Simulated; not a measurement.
# SiC (F-43m): C_i (4-fold void), q = −3, part 2 of 2

Aim: the structure, spin and electronic states of C_i (4-fold void) in SiC (F-43m) with charge −3. The model is a cell of 54 host atoms with 1 C put in.

Plane-wave PAW DFT, r2SCAN; relaxation and single points of a defect supercell at fixed charge in a uniform background.

So far: The structure; Relaxing the atoms, r2SCAN.

**2. Relaxing the atoms, r2SCAN (continued)**

Level of this step: plane-wave PAW DFT, r2SCAN; relaxation of all atoms of a defect supercell at fixed charge in a uniform background; PAW set soft_1.

Step by step:

| step | energy less that of the first step (eV) | largest force component (eV/Å) |
| --- | --- | --- |
| 1 | 0.0000 | 3.7803 |
| 2 | -2.3653 | 2.5615 |
| 3 | -3.6125 | 0.9019 |
| 4 | -3.9631 | 1.2529 |
| 5 | -4.0506 | 2.2650 |
| 6 | -4.3756 | 1.5526 |
| 7 | -4.5623 | 0.5043 |
| 8 | -4.5889 | 0.0664 |
| 9 | -4.5930 | 0.0933 |
| 10 | -4.6068 | 0.4786 |
| 11 | -4.3283 | 1.9769 |
| 12 | -4.7189 | 0.6400 |
| 13 | -4.7548 | 0.7835 |
| 14 | -4.9049 | 1.0569 |
| 15 | -5.1178 | 0.8468 |
| 16 | -5.0048 | 1.3612 |
| 17 | -5.2805 | 0.3516 |
| 18 | -5.3430 | 0.1697 |
| 19 | -5.3106 | 0.2852 |
| 20 | -5.3516 | 0.1120 |
| 21 | -5.3542 | 0.0428 |
| 22 | -5.3545 | 0.0114 |

Relaxation steps 11, 16, 19 were tried and not accepted.

The atoms that moved most (Å, from the sites as typed, ahead of the random displacement, the mean shift of all atoms taken out):

| atom | dx | dy | dz | length |
| --- | --- | --- | --- | --- |
| C55 | -0.145 | 0.195 | -1.227 | 1.251 |
| C16 | 0.246 | -0.271 | -0.331 | 0.493 |
| Si33 | -0.225 | 0.233 | 0.303 | 0.444 |
| C34 | -0.006 | 0.124 | 0.126 | 0.177 |
| C32 | -0.116 | 0.005 | 0.114 | 0.163 |
| Si15 | 0.013 | -0.062 | -0.064 | 0.090 |
| Si17 | 0.052 | -0.035 | -0.057 | 0.084 |
| Si51 | -0.019 | 0.040 | 0.066 | 0.079 |

The largest force component ends at 0.0114 eV/Å, within the tolerance of 0.02 eV/Å. The energy fell by 5.35 eV, counted from the randomly displaced start.

Neighbours of C55 at the end:

| atom | distance (Å) |
| --- | --- |
| C16 | 1.419 |
| Si33 | 1.683 |
| Si3 | 1.808 |
| C34 | 2.508 |
| C32 | 2.540 |
| Si17 | 2.606 |
| Si15 | 2.666 |
| C4 | 2.705 |
| C2 | 2.731 |
| Si21 | 2.757 |

Among the bonds that opened: C16–Si33 1.89 to 2.82 Å.

Among the atoms that came to bonding distance: C16–C55 1.42 Å (from 2.18).

**3. Levels and charges at this geometry**

This run also reports how far each state near the gap is spread, and the spin density at the nuclei.

The input, qm3_M1.point/input.yaml:

```yaml
crystal:
  checkpoint: "../qm3_M1.relax.run"
  host: checkpoint
total_charge: -3
basis:
  ecutwfc: 500
  xc_grid: 2
hamiltonian:
  xc: r2scan
  pseudopotentials: { kind: paw, paw: { folder: soft_1 } }
kpoints:
  mp_grid: { grid: [2, 2, 2], shift: [0.5, 0.5, 0.5] }
magnetization:
  spin_polarized: true
  initial_magnetization: 1
  spin_locking: { lock_magnetization: hard }
scf:
  occupations: { method: fixed }
  max_iter: 100
output:
  forces: true
  eigenvalues: true
  charged_corrections:
    epsilon: 7.06
    static_epsilon: 10.43
    defect_position: [0.25, 0.916667, 0.25]
  eigenstates: { localisation: true }
  populations: true
  efg: {}
checkpoint:
  read: "../qm3_M1.relax.run"
  write: "../qm3_M1.point.run"
  compress: false
  write_wavefunctions: false
  write_every: 100000
```

On the command line:

```
dft run input.yaml --threads 4 --pin off --max-ram 7536MiB --backend cpu --events-out ev --progress --plain --runs-dir out
```

Numbers of over 12 decimals in the logs are rounded to 6 here.

The log of the run:

```text
[...]
crystal.checkpoint: the structure is that of <dir>, a `relax` run, at its step 22: its result, under r2scan at a charge of -3 e; 55 atoms read, 0 with a starting moment; crystal.structure_sha256 for this input is
[...]
Crystal: 55 atoms, lattice volume = 558.142 Å³
Basis set: ecut = 500 eV, 14163 PW (Γ), exchange–correlation on 144×144×144 points (8 copies of the dense FFT grid, shifted against one another)
Bands: 167, of which v1, the nominal top of the filled ones, is band 112 counted from 1 (111 counted from 0)
Symmetry: 1 space group operations
[...]
k-points: 4 of 8 (time reversal used)
[...]
Stability of the state it starts from, as read at its close in the collinear treatment: not read, because the mixer in use, unlike msr1, does not test its closes by its own steps (another_mixer); its run was given moments
Starting moments: Σ|m| = 1 μB on 55 of 55 sites; this step starts from the density that it was given
[...]
SCF iter   1: F=—  HF=-24275.005305 eV  |F-HF|=—  |Δ(HF+E_count)|=         —  Δρ=1.50e-6 (↑1.49e-6 ↓1.50e-6)  dr2=3.73e-8  dr2_τ=1.66e-10  dr2_m=1.69e-11  M=1.000 μB ∫|m|=1.155 μB  β_m=1.20  ethr=5.30e-11  ⟨swp⟩=3.0  Hψ=3131  notcnv=0
[...]
SCF iter   2: F=-24275.005305 eV  HF=-24275.005305 eV  |F-HF|=7.01e-9  |Δ(HF+E_count)|=   5.25e-9  Δρ=1.12e-6 (↑1.12e-6 ↓1.12e-6)  dr2=2.07e-8  dr2_τ=9.37e-11  dr2_m=1.96e-12  M=1.000 μB ∫|m|=1.155 μB  ethr=1.67e-11  ⟨swp⟩=3.0  Hψ=2272  notcnv=0
SCF 1 converged in 2 iterations: F = -24275.005305 eV  dr2 = 2.07e-8
[...]
this state was not tested for a lower state beside it, because the mixer in use, unlike msr1, does not test its closes by its own steps (another_mixer; see scf.mixing.algorithm and scf.lower_state_search)
SCF converged after 2 iterations
Magnetization: 1.0000 μB (112.0000 up, 111.0000 down)
Absolute magnetization: 1.1574 μB (∫|ρ↑−ρ↓|, with the PAW one-centre terms)
[...]
Per-site moments (μB) at R_I (Å): [(-4.313673152733241e-5, 0.768401), (0.00602734, 0.764294), (-0.00135432, 0.745958), [... 52 left out ...]
Free energy (F): -24275.005305 eV
[...]
Internal energy: -24275.005305 eV  (E = F + TS)
E sigma→0 (E₀):  -24275.005305 eV
Fermi energy:    12.120485 (↑ 12.101023, ↓ 12.120485) eV
[...]
--- Forces (eV/Å), atoms counted from 1 ---
  atom   1  Si     0.00237316     0.00615994     0.00221921
  atom   2  C     -0.00265698    -0.00399148     0.00471159
  atom   3  Si     0.00109590    -0.00089723     0.00229379
  atom   4  C      0.00023393     0.00363921    -0.00060831
  [... 14 atoms left out ...]
  atom  19  Si     0.00248612    -0.00416379    -0.00245920
  atom  20  C     -0.00352449    -0.00007622    -0.00082718
  atom  21  Si     0.00321350    -0.00486456     0.00001749
  [... 10 atoms left out ...]
  atom  32  C      0.00568150     0.00329842    -0.00616170
  atom  33  Si     0.00452883    -0.00666731    -0.00584345
  atom  34  C     -0.00146999    -0.00106948    -0.00442768
  [... 20 atoms left out ...]
  atom  55  C     -0.00600387     0.00414483    -0.00769501
  max |Σ_I F_I| component: 2.01e-3 eV/Å
--- PAW observables at the nuclei: V_zz in 10²¹ V/m², potentials from the cell's mean, atoms counted from 1 ---
  [... 2 lines on atoms farther from the defect left out ...]
  atom   2  C  V_zz =    -0.534229   η = 0.4946   by run symmetry: allowed
            electrostatic potential = -418.897824 V   contact ρ = 865.760426 e/Å³   contact ρ_s (e/Å³): all electrons +0.059783, valence +0.062821
  atom   3  Si V_zz =    -2.719297   η = 0.0942   by run symmetry: allowed
[...]
atom   4  C  V_zz =    -0.623624   η = 0.6084   by run symmetry: allowed
[...]
atom  19  Si V_zz =    +0.933634   η = 0.8452   by run symmetry: allowed
[...]
atom  20  C  V_zz =    -0.107679   η = 0.8178   by run symmetry: allowed
[...]
atom  21  Si V_zz =    +1.106646   η = 0.8280   by run symmetry: allowed
[...]
atom  32  C  V_zz =    -1.586650   η = 0.5938   by run symmetry: allowed
[...]
atom  33  Si V_zz =    -5.141757   η = 0.1090   by run symmetry: allowed
[...]
atom  34  C  V_zz =    -1.620544   η = 0.5844   by run symmetry: allowed
[...]
atom  55  C  V_zz =    +2.788473   η = 0.7802   by run symmetry: allowed
[...]
--- Charged-cell corrections in eV (Makov–Payne, q = -3.000 e, ε = 7.060 of the electrons, 10.430 with the ions) ---
[...]
E_corr1          = +3.219717  (monopole, q²α_M/2εL)
  F Makov-Payne    = n/a  (the rows are of the electrons' constant alone; dft place-levels tells what screens the charge)
[...]
--- Band table (eV; the first three rows and the last of 8) ---
[...]
[... further k-points left out ...]
--- Löwdin populations: 55 sites ---
  site symbol       q [e]    m [muB]
     0     Si      2.9958    -0.0003
     1      C      5.0035     0.0057
     2     Si      2.8951    -0.0120
     3      C      5.0069     0.0066
  [... 14 atoms left out ...]
    18     Si      2.9786    -0.0002
    19      C      5.0014    -0.0004
    20     Si      2.9790     0.0008
  [... 10 atoms left out ...]
    31      C      5.0067     0.0468
    32     Si      2.9998    -0.0208
    33      C      5.0058     0.0312
  [... 20 atoms left out ...]
    54      C      4.6712     0.7221
  spilling = 0.012023 (of n_electrons = 223.000000)
```

Wall time 57 s (4 threads of Arm Neoverse V1, shared host); peak memory 2.8 GiB.

From eigenstates.tsv, first k-point; energies on the run's zero. The participation number counts the atoms that a state is spread over, of 55; bands count from 0.

| spin | band | energy (eV) | occupation | participation | largest share on | share |
| --- | --- | --- | --- | --- | --- | --- |
| down | 105 | 8.792 | 1.00 | 40.4 | C54 | 0.05 |
| down | 106 | 9.120 | 1.00 | 24.3 | C55 | 0.10 |
| down | 107 | 9.305 | 1.00 | 39.2 | C55 | 0.05 |
| down | 108 | 9.374 | 1.00 | 36.3 | C34 | 0.05 |
| down | 109 | 10.614 | 1.00 | 9.5 | C16 | 0.21 |
| down | 110 | 12.120 | 1.00 | 48.8 | Si33 | 0.04 |
| down | 111 | 12.281 | 0.00 | 49.9 | Si41 | 0.03 |
| down | 112 | 12.427 | 0.00 | 46.1 | C55 | 0.04 |
| down | 113 | 12.794 | 0.00 | 26.3 | C55 | 0.15 |
| down | 114 | 12.987 | 0.00 | 47.3 | C55 | 0.06 |
| down | 115 | 13.194 | 0.00 | 41.2 | C55 | 0.06 |
| up | 106 | 8.999 | 1.00 | 19.0 | C55 | 0.14 |
| up | 107 | 9.268 | 1.00 | 41.6 | C2 | 0.04 |
| up | 108 | 9.327 | 1.00 | 39.9 | C40 | 0.05 |
| up | 109 | 10.480 | 1.00 | 9.2 | C16 | 0.23 |
| up | 110 | 11.254 | 1.00 | 4.6 | C55 | 0.44 |
| up | 111 | 12.101 | 1.00 | 48.1 | Si33 | 0.05 |
| up | 112 | 12.305 | 0.00 | 49.5 | Si41 | 0.03 |
| up | 113 | 12.477 | 0.00 | 48.4 | Si29 | 0.03 |
| up | 114 | 12.910 | 0.00 | 50.8 | Si5 | 0.03 |
| up | 115 | 13.105 | 0.00 | 45.9 | Si15 | 0.04 |
| up | 116 | 13.242 | 0.00 | 41.2 | Si21 | 0.05 |

Under r2SCAN at the first k-point of a 2×2×2 shifted mesh, the highest filled state is spin down, spread over 49 of 55 atoms, and the lowest empty one, 0.16 eV above it, is spin down, spread over 50 of 55 atoms.

Löwdin populations of the atoms near the centre, and their excess over far atoms of the same element, which can also hold differences between inequivalent host sites (the log counts sites from 0):

| atom | distance from the centre (Å) | electrons | excess |
| --- | --- | --- | --- |
| C55 | 1.25 | 4.671 | -0.337 |
| Si19 | 1.88 | 2.979 | -0.019 |
| Si3 | 1.88 | 2.895 | -0.102 |
| Si21 | 1.88 | 2.979 | -0.018 |
| Si33 | 2.02 | 3.000 | 0.002 |
| C20 | 2.18 | 5.001 | -0.007 |
| C2 | 2.22 | 5.004 | -0.004 |
| C4 | 2.24 | 5.007 | -0.001 |

The largest moments in the atoms' spheres: C55 0.25, C32 0.04, C34 0.03, Si15 0.02, C16 0.02, Si17 0.02 μB.

Contact couplings A = (2/3) μ0 ge μB gN μN ρs / (2S h), for each element's most abundant magnetic isotope:

| atom | isotope | distance from the centre (Å) | contact spin density (e/Å³) | A (MHz) |
| --- | --- | --- | --- | --- |
| Si17 | 29Si | 3.67 | 0.942 | -124.1 |
| Si15 | 29Si | 3.68 | 0.932 | -122.8 |
| C55 | 13C | 1.25 | 0.593 | 98.9 |
| C32 | 13C | 2.30 | 0.283 | 47.1 |
| C34 | 13C | 2.31 | 0.196 | 32.7 |
| Si33 | 29Si | 2.02 | -0.235 | 31.0 |
| Si51 | 29Si | 3.68 | 0.157 | -20.7 |
| Si49 | 29Si | 3.67 | 0.145 | -19.1 |
| Si19 | 29Si | 1.88 | 0.135 | -17.7 |
| C52 | 13C | 4.84 | 0.0975 | 16.2 |

**4. Outcome**

```
charge                                                                 : −3
total moment                                                           : 1.00 μB, locked in the input
energy gained in the first finished relaxation of this state as set up : 5.35 eV, from the start as set up
largest displacement from the places given at the start                : 1.25 Å
neighbours of C55                                                      : C 1.42, Si 1.68, Si 1.81, C 2.51, C 2.54, Si 2.61 Å
highest filled state at the first k-point                              : spin down, spread over 49 of 55 atoms
lowest empty state at the first k-point                                : 0.16 eV above it, spin down, spread over 50 of 55 atoms
```

What this shows: At charge −3 the cell relaxes by 5.35 eV from its start (a figure that depends in part on that start) in its first finished relaxation; after the last one (r2SCAN) atoms stand up to 1.25 Å from the places given at the start; at the first k-point the highest filled state is spread over 49 of 55 atoms and the lowest empty one lies 0.16 eV above it. The energy fell by 5.354 eV from the randomly displaced start; against the sites as typed, C55 ends farthest off, by 1.25 Å, once the mean shift is taken out. C55 ends 1.25 Å from where it was put, so the defect's name tells the start alone. What this leaves open: r2SCAN makes the gap too small and tends to spread out bound carriers.

[Logs are printed without paths, hosts, clocks, repeated set-up lines and the standing remarks that a program may print on its own settings, such as how far it seeks lower states.]

[Hosts, paths, dates, database ids (printed as entryN), source tags and the programs' standing remarks are cut or masked in the printed files.]

[A defect's name tells the site on which it was built; relaxed atoms can leave that site.]

[For some hosts the program warned that the k-mesh of the response run may be too coarse for force constants and the static dielectric constant; such warnings are not shown here.]
